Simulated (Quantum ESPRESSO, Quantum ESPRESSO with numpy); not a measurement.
# Carriers in Ba2SeO (invented, CuAu-ordered zincblende type), part 8 of 8

How do electrons and holes move in Ba2SeO (invented, CuAu-ordered zincblende type)? Find the band edges, their curvature and the transport coefficients against doping.

Quantum ESPRESSO 7.5; DFT PBE, scalar-relativistic, plane waves, GBRV ultrasoft pseudopotentials.

So far. Step 6 (Bands along a path): The path shows a direct gap of 1.83 eV (valence top at Γ, conduction bottom at Γ). Step 9 (Curvature at the band edges): The refined gap is 1.832 eV, within a few meV of the value on the ground-state mesh. Spin–orbit coupling is left out, and with these heavy atoms it can move the edges and change the masses.

## (10) Transport from the interpolated bands (continued)

Rigid bands, constant relaxation time; rows that the mesh does not resolve are left out; y agrees with x. Transport, by row, the first 40 of 48 rows:

| T (K) | doping (cm^-3, + holes) | mu - E_VBM (eV) | S x (uV/K) | S z (uV/K) | sigma/tau x (1/(Ω m s)) | sigma/tau z (1/(Ω m s)) | kappa_e/tau x (W/(m K s)) | kappa_e/tau z (W/(m K s)) | S² sigma/tau x (W/(m K² s)) | S² sigma/tau z (W/(m K² s)) | R_H, B along z (cm³/C) | Lorenz number (1e-8 V²/K²) | conductivity mass (m_e) | minority/majority carriers | mean S with tau ~ 1/DOS (uV/K) |
| --- | --- | --- | --- | --- | --- | --- | --- | --- | --- | --- | --- | --- | --- | --- | --- |
| 300 | -1.00e21 | 2.428 | -15 | -20.1 | 2.45e19 | 5.66e19 | 1.78e14 | 4.12e14 | 5.50e9 | 2.29e10 | -0.00627 | 2.42 | 0.801 | 2.90e-42 | 0.9 |
| 300 | -3.00e20 | 2.153 | -30.1 | -36 | 1.12e19 | 2.09e19 | 7.98e13 | 1.51e14 | 1.01e10 | 2.72e10 | -0.0207 | 2.39 | 0.586 | 4.00e-37 | -10.8 |
| 300 | -1.00e20 | 1.999 | -59.6 | -64.2 | 4.62e18 | 7.75e18 | 3.13e13 | 5.35e13 | 1.64e10 | 3.20e10 | -0.0624 | 2.28 | 0.497 | 4.70e-34 | -32 |
| 300 | -3.00e19 | 1.904 | -118.4 | -122.1 | 1.54e18 | 2.46e18 | 9.52e12 | 1.56e13 | 2.16e10 | 3.67e10 | -0.209 | 2.08 | 0.458 | 6.20e-32 | -79.5 |
| 300 | -1.00e19 | 1.853 | -193.9 | -197.6 | 5.33e17 | 8.37e17 | 3.07e12 | 4.96e12 | 2.00e10 | 3.27e10 | -0.627 | 1.94 | 0.444 | 1.30e-30 | -149.4 |
| 300 | -3.00e18 | 1.813 | -289.9 | -293.5 | 1.62e17 | 2.53e17 | 9.01e11 | 1.45e12 | 1.36e10 | 2.18e10 | -2.09 | 1.87 | 0.439 | 2.00e-29 | -242.3 |
| 300 | -1.00e18 | 1.782 | -382.2 | -385.8 | 5.44e16 | 8.46e16 | 2.98e11 | 4.78e11 | 7.94e9 | 1.26e10 | -6.27 | 1.85 | 0.437 | 2.00e-28 | -333.5 |
| 300 | -1.00e17 | 1.722 | -579.6 | -583.2 | 5.45e15 | 8.47e15 | 2.97e10 | 4.76e10 | 1.83e9 | 2.88e9 | -62.6 | 1.84 | 0.436 | 2.10e-26 | -530.4 |
| 300 | 1.00e17 | 0.1934 | 883.9 | 870 | 1.19e15 | 1.18e15 | 7.73e9 | 7.17e9 | 9.33e8 | 8.91e8 | 74.5 | 2.12 | 2.37 | 2.10e-26 | 779.7 |
| 300 | 1.00e18 | 0.1338 | 685.6 | 671.7 | 1.19e16 | 1.18e16 | 7.73e10 | 7.17e10 | 5.61e9 | 5.31e9 | 7.45 | 2.12 | 2.37 | 2.10e-28 | 581.4 |
| 300 | 3.00e18 | 0.1053 | 591.2 | 577.2 | 3.58e16 | 3.53e16 | 2.32e11 | 2.15e11 | 1.25e10 | 1.18e10 | 2.49 | 2.12 | 2.37 | 2.30e-29 | 486.9 |
| 300 | 1.00e19 | 0.074 | 488.2 | 474.2 | 1.19e17 | 1.17e17 | 7.70e11 | 7.15e11 | 2.84e10 | 2.63e10 | 0.746 | 2.12 | 2.38 | 2.10e-30 | 383.7 |
| 300 | 3.00e19 | 0.0448 | 395.6 | 381.4 | 3.55e17 | 3.48e17 | 2.29e12 | 2.13e12 | 5.55e10 | 5.07e10 | 0.249 | 2.12 | 2.4 | 2.20e-31 | 290.8 |
| 300 | 1.00e20 | 0.0113 | 298.7 | 284.1 | 1.16e18 | 1.13e18 | 7.42e12 | 6.94e12 | 1.03e11 | 9.10e10 | 0.0755 | 2.11 | 2.46 | 1.80e-32 | 192.8 |
| 300 | 3.00e20 | -0.0229 | 219.9 | 204.8 | 3.31e18 | 3.14e18 | 2.05e13 | 1.96e13 | 1.60e11 | 1.32e11 | 0.0257 | 2.07 | 2.6 | 1.60e-33 | 114.3 |
| 300 | 1.00e21 | -0.069 | 144.9 | 134.9 | 1.00e19 | 8.82e18 | 5.59e13 | 5.58e13 | 2.11e11 | 1.60e11 | 0.00803 | 1.93 | 2.92 | 8.30e-35 | 63.3 |
| 600 | -1.00e21 | 2.419 | -30 | -39.8 | 2.41e19 | 5.57e19 | 3.40e14 | 7.93e14 | 2.17e10 | 8.84e10 | -0.00636 | 2.36 | 0.814 | 3.70e-21 | 1.3 |
| 600 | -3.00e20 | 2.142 | -60 | -70.6 | 1.08e19 | 2.06e19 | 1.44e14 | 2.84e14 | 3.90e10 | 1.03e11 | -0.021 | 2.26 | 0.601 | 2.60e-18 | -24.1 |
| 600 | -1.00e20 | 1.982 | -111.3 | -120.4 | 4.37e18 | 7.53e18 | 5.31e13 | 9.70e13 | 5.42e10 | 1.09e11 | -0.0631 | 2.08 | 0.519 | 1.70e-16 | -68.1 |
| 600 | -3.00e19 | 1.873 | -192.4 | -200.3 | 1.43e18 | 2.36e18 | 1.60e13 | 2.84e13 | 5.30e10 | 9.49e10 | -0.21 | 1.93 | 0.485 | 4.80e-15 | -143 |
| 600 | -1.00e19 | 1.801 | -279.2 | -286.8 | 4.90e17 | 8.00e17 | 5.30e12 | 9.30e12 | 3.82e10 | 6.58e10 | -0.631 | 1.86 | 0.475 | 5.80e-14 | -227.3 |
| 600 | -3.00e18 | 1.733 | -380.1 | -387.5 | 1.49e17 | 2.41e17 | 1.58e12 | 2.77e12 | 2.15e10 | 3.62e10 | -2.1 | 1.84 | 0.471 | 7.20e-13 | -327.1 |
| 600 | -1.00e18 | 1.675 | -473.9 | -481.2 | 4.97e16 | 8.05e16 | 5.27e11 | 9.20e11 | 1.12e10 | 1.87e10 | -6.31 | 1.83 | 0.47 | 6.70e-12 | -420.6 |
| 600 | -1.00e17 | 1.555 | -671.9 | -679.2 | 4.98e15 | 8.06e15 | 5.27e10 | 9.19e10 | 2.25e9 | 3.72e9 | -63.1 | 1.83 | 0.469 | 6.80e-10 | -618.5 |
| 600 | 1.00e17 | 0.4633 | 993.1 | 990.2 | 8.91e14 | 8.18e14 | 7.95e9 | 7.44e9 | 8.79e8 | 8.02e8 | 88.5 | 1.5 | 3.25 | 6.80e-10 | 902.7 |
| 600 | 1.00e18 | 0.3442 | 794.7 | 791.8 | 8.91e15 | 8.18e15 | 7.95e10 | 7.44e10 | 5.63e9 | 5.13e9 | 8.85 | 1.5 | 3.25 | 6.80e-12 | 704.3 |
| 600 | 3.00e18 | 0.2874 | 700.1 | 697.1 | 2.67e16 | 2.45e16 | 2.39e11 | 2.23e11 | 1.31e10 | 1.19e10 | 2.95 | 1.5 | 3.25 | 7.50e-13 | 609.7 |
| 600 | 1.00e19 | 0.225 | 596.4 | 593.5 | 8.90e16 | 8.17e16 | 7.94e11 | 7.43e11 | 3.17e10 | 2.88e10 | 0.885 | 1.5 | 3.25 | 6.80e-14 | 506.1 |
| 600 | 3.00e19 | 0.1679 | 502.1 | 499.2 | 2.67e17 | 2.44e17 | 2.38e12 | 2.22e12 | 6.72e10 | 6.09e10 | 0.295 | 1.5 | 3.26 | 7.50e-15 | 412.1 |
| 600 | 1.00e20 | 0.1046 | 399.3 | 396.7 | 8.83e17 | 8.08e17 | 7.86e12 | 7.33e12 | 1.41e11 | 1.27e11 | 0.0889 | 1.49 | 3.29 | 6.60e-16 | 310.4 |
| 600 | 3.00e20 | 0.0449 | 307.1 | 305.4 | 2.60e18 | 2.37e18 | 2.31e13 | 2.14e13 | 2.45e11 | 2.21e11 | 0.0299 | 1.49 | 3.35 | 6.90e-17 | 221.6 |
| 600 | 1.00e21 | -0.0268 | 209.7 | 210.9 | 8.20e18 | 7.39e18 | 7.33e13 | 6.55e13 | 3.61e11 | 3.29e11 | 0.00925 | 1.49 | 3.55 | 5.20e-18 | 135.5 |
| 900 | -1.00e21 | 2.403 | -45.2 | -58.9 | 2.33e19 | 5.41e19 | 4.67e14 | 1.11e15 | 4.77e10 | 1.88e11 | -0.00651 | 2.25 | 0.839 | 6.10e-14 | 0.1 |
| 900 | -3.00e20 | 2.124 | -88.6 | -103.2 | 1.03e19 | 2.00e19 | 1.90e14 | 3.95e14 | 8.06e10 | 2.12e11 | -0.0214 | 2.13 | 0.626 | 7.50e-12 | -41.1 |
| 900 | -1.00e20 | 1.954 | -152.7 | -165.9 | 4.06e18 | 7.24e18 | 6.87e13 | 1.35e14 | 9.47e10 | 1.99e11 | -0.0642 | 1.97 | 0.55 | 2.00e-10 | -101 |
| 900 | -3.00e19 | 1.824 | -242.4 | -254.7 | 1.31e18 | 2.26e18 | 2.09e13 | 4.02e13 | 7.70e10 | 1.46e11 | -0.214 | 1.87 | 0.52 | 3.60e-9 | -187.7 |
| 900 | -1.00e19 | 1.727 | -332.6 | -344.5 | 4.47e17 | 7.61e17 | 6.98e12 | 1.33e13 | 4.94e10 | 9.03e10 | -0.641 | 1.83 | 0.511 | 3.70e-8 | -276.7 |
| 900 | -3.00e18 | 1.63 | -434.7 | -446.5 | 1.35e17 | 2.29e17 | 2.09e12 | 3.99e12 | 2.55e10 | 4.57e10 | -2.14 | 1.82 | 0.508 | 4.40e-7 | -378.3 |
| 900 | -1.00e18 | 1.543 | -528.9 | -540.6 | 4.52e16 | 7.65e16 | 6.98e11 | 1.33e12 | 1.26e10 | 2.24e10 | -6.41 | 1.81 | 0.507 | 4.00e-6 | -472.4 |
| 900 | -1.00e17 | 1.364 | -726.9 | -738.7 | 4.52e15 | 7.66e15 | 7.14e10 | 1.34e11 | 2.39e9 | 4.18e9 | -64.1 | 1.84 | 0.506 | 4.00e-4 | -670.5 |

Mean of the diagonal. Seebeck coefficient against p-type doping:

| p-type doping (cm^-3) | 300 K (μV/K) | 600 K (μV/K) | 900 K (μV/K) |
| --- | --- | --- | --- |
| 1.0e17 | 879 | 992 | 1032 |
| 1.0e18 | 681 | 794 | 842 |
| 3.0e18 | 586 | 699 | 747 |
| 1.0e19 | 484 | 596 | 643 |
| 3.0e19 | 391 | 501 | 549 |
| 1.0e20 | 294 | 398 | 445 |
| 3.0e20 | 215 | 306 | 352 |
| 1.0e21 | 142 | 210 | 250 |

The density of states has structure finer than the step of the table below, so its rows give means over 0.1 eV, whole bins alone (the curve runs from -1.5 to 3.32 eV). Peaks (eV: height): -1.00: 13.2, -0.80: 14.9, -0.56: 13.6, -0.40: 11.6, -0.30: 12.7, 2.98: 9.32.

Density of states against energy, zero at the valence-band maximum; means over each step:

energy (eV), density of states (states/eV/cell) and a bar:
```
     -1.4        0.5 #
     -1.3        3.7 #########
     -1.2        6.1 ###############
     -1.1        8.6 #####################
     -1.0       12.2 #############################
     -0.9        8.2 ####################
     -0.8       12.5 ##############################
     -0.7       11.0 ##########################
     -0.6       12.1 #############################
     -0.5        9.7 #######################
     -0.4        9.7 #######################
     -0.3       11.6 ############################
     -0.2        9.0 ######################
     -0.1        4.6 ###########
      0.0        0.4 #
      0.1        0.0 
      0.2        0.0 
      0.3        0.0 
      0.4        0.0 
      0.5        0.0 
      0.6        0.0 
      0.7        0.0 
      0.8        0.0 
      0.9        0.0 
      1.0        0.0 
      1.1        0.0 
      1.2        0.0 
      1.3        0.0 
      1.4        0.0 
      1.5        0.0 
      1.6        0.0 
      1.7        0.0 
      1.8        0.0 
      1.9        0.1 
      2.0        0.1 
      2.1        0.2 
      2.2        0.3 #
      2.3        0.4 #
      2.4        0.5 #
      2.5        0.6 #
      2.6        0.8 ##
      2.7        1.1 ###
      2.8        1.6 ####
      2.9        3.0 #######
      3.0        7.4 ##################
      3.1        2.7 ######
      3.2        0.7 ##
```

Settings: bands on 12×12×10 points, 1095 star functions (5 a point), sums on 72×72×55; no shift of the gap.

The thermal density-of-states mass of electrons, 0.43 mₑ, agrees with 0.42 mₑ from the curvature and the valley count.

## (11) What came out

| Item | Value |
| --- | --- |
| gap | 1.832 eV, direct |
| valence-band maximum | Γ |
| conduction-band minimum | Γ |
| electron masses (mₑ) | 0.319, 0.476, 0.476 |
| hole masses along [100], from the top branch down (mₑ) | 3.35, 0.916 |
| hole masses along [001], from the top branch down (mₑ) | 1.63, 1.63 |
| Seebeck coefficient at 300 K, n-type 1e19 cm⁻³ (x, y, z) | -194, -194, -198 µV/K |
| Seebeck coefficient at 300 K, p-type 1e19 cm⁻³ (x, y, z) | 488, 488, 474 µV/K |

**Reading.** Ba2SeO (invented, CuAu-ordered zincblende type) has a direct gap of 1.83 eV at this level, from Γ to Γ, with conductivity masses of 0.41 mₑ (from the curvature) for electrons and 2.4 mₑ (thermal average) for holes. The valence top is 2-fold degenerate, so holes have several branches whose masses depend on direction. At 1e20 cm⁻³ and 300 K the power factor over τ is larger for holes, by a factor of 4.6; equal relaxation times are assumed, which favours heavy bands. Between 1e17 and 1e18 cm⁻³ the Seebeck coefficient of holes falls by 198 µV/K, the (k/e) ln 10 = 198 µV/K a decade of a non-degenerate gas. Semilocal functionals usually give gaps that are too small, and light masses that are too light along with them. Spin–orbit coupling is left out, which can shift and split bands of the heavier elements. The structure was built on a prototype and is not known to exist; its stability against other structures was not tested.

Measured cost of this study's runs, whether or not they are used above (Quantum ESPRESSO's pw.x, PBE, Ba2SeO, 4 atoms, cutoff 45 Ry), all on 4 MPI ranks of Arm Neoverse V1, shared host:

| run | k-mesh | dense mesh | runs | wall time |
| --- | --- | --- | --- | --- |
| SCF | 4×4×4 | – | 1 | 22 s |
| cell relaxation | 6×6×4 | – | 1 | 10 min |
| SCF | 6×6×4 | – | 1 | 35 s |
| states at fixed density | 12×12×10 | 12×12×10 | 1 | 96 s |
| bands at fixed density | – | – | 4 | 14 to 94 s each |

Each time is that of one step. Some steps read the files of earlier runs, which need not all be listed here.

[Launcher and loader lines and one remark on files are left out of these logs.]

[Logs are printed without paths, hosts, clocks, repeated set-up lines and the standing remarks that a program may print on its own settings, such as how far it seeks lower states.]

[Hosts, paths, dates, database ids (printed as entryN), source tags and the programs' standing remarks are cut or masked in the printed files.]
